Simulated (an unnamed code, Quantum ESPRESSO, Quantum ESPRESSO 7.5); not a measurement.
# 1T-HfTe2, 1 layer: biaxial strain by an ASE script

How do the band edges of 1T-HfTe2, 1 layer move against the vacuum when the sheet is stretched?

Method: plane-wave DFT, PBE, GBRV ultrasoft pseudopotentials (geometry by the unnamed code with PAW datasets; geometry under PBE), in Quantum ESPRESSO 7.5.

This is a report of a sequence of runs, with most program output left out.

## (1) Set-up

The cell holds 3 atoms: 2 Te and 1 Hf. Its edges and angles: a = 3.970 Å, b = 3.970 Å, c = 18.793 Å, α = 90.0°, β = 90.0°, γ = 120.0°. It derives from HfTe2. Vacuum lies along c.

## (2) Relaxation with the unnamed code

The geometry comes first, from a plane-wave PAW code, so that the later runs on this slab share one structure.

Contents of input.yaml:

```yaml
crystal:
  lattice:
    - [3.97, 0.0, 0.0]
    - [-1.985, 3.438120853, 0.0]
    - [0.0, 0.0, 18.7931473299]
  atoms:
    - { symbol: Te, position: [0.6666666667, 0.3333333333, 0.399081637] }
    - { symbol: Hf, position: [0.0, 0.0, 0.5] }
    - { symbol: Te, position: [0.3333333333, 0.6666666667, 0.600918363] }
kpoints:
  mp_grid: { grid: [12, 12, 1] }
hamiltonian:
  xc: pbe
scf:
  occupations: { method: fermi_dirac, width: 0.05 }
  convergence: { dr2_threshold: 1.0e-08 }
efield:
  axis: 3
  dipole_correction: true
  ramp_position: 0.97
  ramp_width: 0.04
relax:
  f_tol: 0.01
  cell: { fix: [c, alpha, beta] }
output:
  write_potential: true
  write_density: true
  volumetric_format: npy
```

On the command line:

```bash
dft run input.yaml --threads 4 --pin off --max-ram 8192MiB --backend cpu --events-out ev --progress --plain --runs-dir out
```

Elapsed: 15 s, on 4 threads of Arm Neoverse V2, shared host; peak memory 0.6 GiB; 59 s of CPU time.

Step by step:

| step | energy less that of the first step (eV) | largest force component (eV/Å) | pressure (GPa) | volume (Å³) |
| --- | --- | --- | --- | --- |
| 1 | 0.0000 | 0.9931 | -1.46 | 256.51 |
| 2 | -0.0714 | 0.6982 | 1.14 | 255.72 |
| 3 | -0.1238 | 0.0525 | -0.08 | 257.73 |
| 4 | -0.1241 | 0.0030 | 0.00 | 257.77 |
| 5* | -0.1242 | 0.0030 | 0.00 | 257.77 |

Relaxation steps marked * repeat the geometry before them on a plane-wave basis chosen anew for their cell, so energy and pressure can jump there.

| cell as run | before | after | change |
| --- | --- | --- | --- |
| a (Å) | 3.970 | 3.980 | +0.2 % |
| b (Å) | 3.970 | 3.980 | +0.2 % |

The atoms that moved most (Å, along periodic axes as changes of fractional coordinates times the final cell, across vacuum about the mean position):

| atom | dx | dy | dz | length |
| --- | --- | --- | --- | --- |
| Te3 | 0.000 | 0.000 | -0.126 | 0.126 |
| Te1 | 0.000 | 0.000 | 0.126 | 0.126 |

The relaxed structure:

```xyz
3
Lattice="3.9797 0.0000 0.0000 -1.9898 3.4465 0.0000 0.0000 0.0000 18.7931" Properties=species:S:1:pos:R:3
Te    1.9898    1.1488    7.6262
Hf    0.0000    0.0000    9.3966
Te    0.0000    2.2977   11.1669
```

This step gave:

```
free energy                     : -29683.7363 eV
energy at zero smearing         : -29683.7328 eV
smearing term TS                : 0.007149 eV
Fermi energy                    : 0.8828 eV
symmetry operations             : 6
work function of the upper face : 4.747 eV
work function of the lower face : 4.747 eV
dipole along the normal         : -3.52e-6 e·Å
```

## (3) The script

Under ESM bc1 levels count from the vacuum, or from the mean of the two vacuum levels where the sheet has a dipole, so band edges at unlike strains can be compared.

Level of this step: plane-wave DFT, PBE, GBRV ultrasoft pseudopotentials (Quantum ESPRESSO 7.5).

Contents of run.py:

```python
import json
import numpy as np
from ase import Atoms
from ase.calculators.espresso import Espresso, EspressoProfile

profile = EspressoProfile(command='mpirun -n 4 pw.x -nk 4', pseudo_dir='../pseudo')
pseudopotentials = {'Hf': 'hf_pbe_v1.uspp.F.UPF', 'Te': 'te_pbe_v1.uspp.F.UPF'}
system = {'ecutwfc': 40, 'ecutrho': 200, 'occupations': 'smearing', 'smearing': 'fd', 'degauss': 0.002}


def calculator(name, kpts, **extra):
    data = dict(control=dict(tprnfor=True, verbosity='high', disk_io='none'),
                system=system | extra,
                electrons=dict(conv_thr=1e-09, mixing_beta=0.4, mixing_mode='plain',
                               electron_maxstep=100))
    return Espresso(profile=profile, directory=name, pseudopotentials=pseudopotentials, kpts=kpts, input_data=data)


def centre(atoms):
    z = atoms.positions[:, 2]
    atoms.positions[:, 2] -= (z.max() + z.min()) / 2  # ESM wants the slab about z = 0
    return atoms

sheet = Atoms(
    ['Te', 'Hf', 'Te'],
    scaled_positions=[
        [0.6666666667, 0.3333333333, 0.4057983481],
        [0.0000000000, 0.0000000000, 0.5000000014],
        [0.3333333333, 0.6666666667, 0.5942016505]],
    cell=[
        [3.979689657050, 0.000000000000, 0.000000000000],
        [-1.989844828525, 3.446512342183, 0.000000000000],
        [0.000000000000, 0.000000000000, 18.793147329900]],
    pbc=True)

rows = []
for strain in [-0.03, -0.015, 0.0, 0.015, 0.03]:
    atoms = sheet.copy()
    atoms.set_cell(sheet.cell.array * [[1 + strain], [1 + strain], [1]], scale_atoms=True)
    atoms = centre(atoms)
    atoms.calc = calculator(f's{strain:+.3f}', (12, 12, 1), assume_isolated='esm', esm_bc='bc1', nbnd=16)
    energy = atoms.get_potential_energy()
    levels = np.array([atoms.calc.get_eigenvalues(kpt=i) for i in range(len(atoms.calc.get_ibz_k_points()))])
    top, bottom = levels[:, 11].max(), levels[:, 12].min()
    direct = (levels[:, 12] - levels[:, 11]).min()
    rows.append([strain, energy, top, bottom, direct])
    print(f'strain {strain:+.3f}: E = {energy:.5f} eV, valence top {top:.3f}, conduction bottom {bottom:.3f}, '
          f'gap {bottom - top:.3f}, least direct gap {direct:.3f} eV')

x, energy, top, bottom, direct = np.array(rows).T
area = np.linalg.norm(np.cross(*sheet.cell[:2]))
stiffness = np.polyfit(x, energy, 2)[0] / area * 16.0218  # C11 + C12, heights clamped
print(f'valence and conduction edges move by {np.polyfit(x, top, 1)[0]:.2f} and {np.polyfit(x, bottom, 1)[0]:.2f} eV per unit biaxial strain')
print(f'C11 + C12 with clamped heights: {stiffness:.1f} N/m')
json.dump(dict(rows=rows, stiffness=stiffness), open('result.json', 'w'))
```

On the command line:

```bash
OMP_NUM_THREADS=1 python run.py
```

Read from the output:

* biaxial stiffness: 86.34 N/m

The band edge from the vacuum level by biaxial strain:

| biaxial strain (%) | valence top (eV) | conduction bottom (eV) |
| --- | --- | --- |
| -3.00 | -4.12 | -4.75 |
| -1.50 | -4.29 | -4.74 |
| 0.00 | -4.44 | -4.73 |
| 1.50 | -4.60 | -4.74 |
| 3.00 | -4.74 | -4.74 |

Table of gap by biaxial strain:

| biaxial strain (%) | on the mesh (eV) | least direct (eV) |
| --- | --- | --- |
| -3.00 | -0.625 | 0.422 |
| -1.50 | -0.446 | 0.563 |
| 0.00 | -0.290 | 0.620 |
| 1.50 | -0.139 | 0.685 |
| 3.00 | -0.0046 | 0.742 |

Table of energy over the lowest by biaxial strain:

| biaxial strain (%) | energy over the lowest (meV) |
| --- | --- |
| -3.00 | 71.1 |
| -1.50 | 18.1 |
| 0.00 | 0 |
| 1.50 | 14.3 |
| 3.00 | 61.5 |

## (4) The script: PBE, PseudoDojo norm-conserving

Level of this step: plane-wave DFT, PBE, PseudoDojo norm-conserving pseudopotentials (Quantum ESPRESSO 7.5).

run.py is the input of step 3 with these lines changed:

```diff
@@ -6,4 +6,4 @@
 profile = EspressoProfile(command='mpirun -n 4 pw.x -nk 4', pseudo_dir='../pseudo')
-pseudopotentials = {'Hf': 'hf_pbe_v1.uspp.F.UPF', 'Te': 'te_pbe_v1.uspp.F.UPF'}
-system = {'ecutwfc': 40, 'ecutrho': 200, 'occupations': 'smearing', 'smearing': 'fd', 'degauss': 0.002}
+pseudopotentials = {'Hf': 'Hf.dojo-sr-pbe-0.4.1-standard.upf', 'Te': 'Te.dojo-sr-pbe-0.4.1-standard.upf'}
+system = {'ecutwfc': 68, 'ecutrho': 272, 'occupations': 'smearing', 'smearing': 'fd', 'degauss': 0.002}
 
@@ -40,7 +40,7 @@
     atoms = centre(atoms)
-    atoms.calc = calculator(f's{strain:+.3f}', (12, 12, 1), assume_isolated='esm', esm_bc='bc1', nbnd=16)
+    atoms.calc = calculator(f's{strain:+.3f}', (12, 12, 1), assume_isolated='esm', esm_bc='bc1', nbnd=26)
     energy = atoms.get_potential_energy()
     levels = np.array([atoms.calc.get_eigenvalues(kpt=i) for i in range(len(atoms.calc.get_ibz_k_points()))])
-    top, bottom = levels[:, 11].max(), levels[:, 12].min()
-    direct = (levels[:, 12] - levels[:, 11]).min()
+    top, bottom = levels[:, 21].max(), levels[:, 22].min()
+    direct = (levels[:, 22] - levels[:, 21]).min()
     rows.append([strain, energy, top, bottom, direct])
```

On the command line:

```bash
OMP_NUM_THREADS=1 python run.py
```

This step gave:

* biaxial stiffness: 86.41 N/m

The band edge from the vacuum level by biaxial strain:

| biaxial strain (%) | valence top (eV) | conduction bottom (eV) |
| --- | --- | --- |
| -3.00 | -4.14 | -4.76 |
| -1.50 | -4.31 | -4.75 |
| 0.00 | -4.46 | -4.75 |
| 1.50 | -4.61 | -4.75 |
| 3.00 | -4.75 | -4.75 |

The gap by biaxial strain:

| biaxial strain (%) | on the mesh (eV) | least direct (eV) |
| --- | --- | --- |
| -3.00 | -0.624 | 0.421 |
| -1.50 | -0.444 | 0.546 |
| 0.00 | -0.287 | 0.607 |
| 1.50 | -0.136 | 0.674 |
| 3.00 | -7.0e-4 | 0.732 |

Table of energy over the lowest by biaxial strain:

| biaxial strain (%) | energy over the lowest (meV) |
| --- | --- |
| -3.00 | 72.8 |
| -1.50 | 19.5 |
| 0.00 | 0 |
| 1.50 | 14.0 |
| 3.00 | 60.5 |

## (5) Worked from the printed numbers

Under equal strain ε in the plane, E = A (C11 + C12) ε². From the points at ±1.5 %: d²E/dε² = (18.08 + 14.26 − 2 × 0.00) meV / 0.015² = 144 eV, and 144/(2 × 13.716 Å²) × 16.02 = 84 N/m.

## (6) Summary of results

```json
{"C11 + C12, heights clamped, PBE, GBRV ultrasoft": "86 N/m", "C11 + C12, heights clamped, PBE, PseudoDojo norm-conserving": "86 N/m"}
```

The sheet's biaxial stiffness comes to 86 N/m (PBE, GBRV ultrasoft). The bands overlap at every strain: the sheet is a metal, and edges by band count are no gaps. Heights are clamped under strain, which makes a sheet with several atomic planes too stiff. Semilocal gaps are too small. Spin-orbit coupling is left out; depending on the atoms that carry the levels of interest, it can split and shift them by tenths of an eV to an eV or more.

[Logs are printed without paths, hosts, clocks, repeated set-up lines and the standing remarks that a program may print on its own settings, such as how far it seeks lower states.]

[Hosts, paths, dates, database ids (printed as entryN), source tags and the programs' standing remarks are cut or masked in the printed files.]

[Maps of the electrostatic potential energy from the unnamed code leave out the sawtooth potential of an applied field or a dipole correction, so their vacuum need not be flat; planar profiles and work functions include it.]
